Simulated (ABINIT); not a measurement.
An input for ABINIT 10.8.3 (ZnCdTeSe (zincblende [001] superlattice) (Pmm2)):

The structure was built from a prototype and need not be the compound's stable phase.

```
acell 3*1.0 Angstrom
rprim 
  4.255382961394 0.000000000000 0.000000000000
  0.000000000000 4.206841292762 0.000000000000
  0.000000000000 0.000000000000 6.017789076836
ntypat 4
znucl 48 34 30 52
natom 4
typat 1 2 3 4
xred 
  0.000000000000 0.000000000000 0.143895198436
  0.500000000000 0.000000000000 0.394773256950
  0.500000000000 0.500000000000 0.608127872550
  0.000000000000 0.500000000000 0.851553511565
pp_dirpath "pseudos"
pseudos "Cd.upf, Se.upf, Zn.upf, Te.upf"
ecut 48
ngkpt 4 4 2
nshiftk 1
shiftk 0 0 0
kptopt 1
chksymbreak 0
iscf -2
irdden 1
istwfk *1
nband 205
nbdbuf 18
tolwfr 1e-09
nstep 60
prtvol 0
indata_prefix "in"
outdata_prefix "out"
tmpdata_prefix "tmp"
```

```sh
OMP_NUM_THREADS=1 mpirun -n 8 abinit run.abi > log
```

Question: How long will it take on 8 MPI ranks of AMD EPYC 9B45 (Zen 5), shared host, and how much memory?

It took 4.6 min; on shared hardware allow 2.3 min to 9.2 min. Peak host memory was 1.4 GiB.

[Paths, hosts, dates, memory and timing lines, banners, echoed tables and standing remarks are left out of the program output.]

[Logs are printed without paths, hosts, clocks, repeated set-up lines and the standing remarks that a program may print on its own settings, such as how far it seeks lower states.]

[Runs of the session that timed out or met a known fault of the program may be left out.]

[Hosts, paths, dates, database ids (printed as entryN), source tags and the programs' standing remarks are cut or masked in the printed files.]

[G0W0 gaps are taken among the corrected bands and points alone; a level outside them can change the order at an edge.]

[Where the unnamed code stands beside ABINIT at settings called matched, ABINIT's density can come from a denser mesh and the files from another edition; pairs whose starting gaps differed by over 0.03 eV were left out, so agreement reads better than it is.]
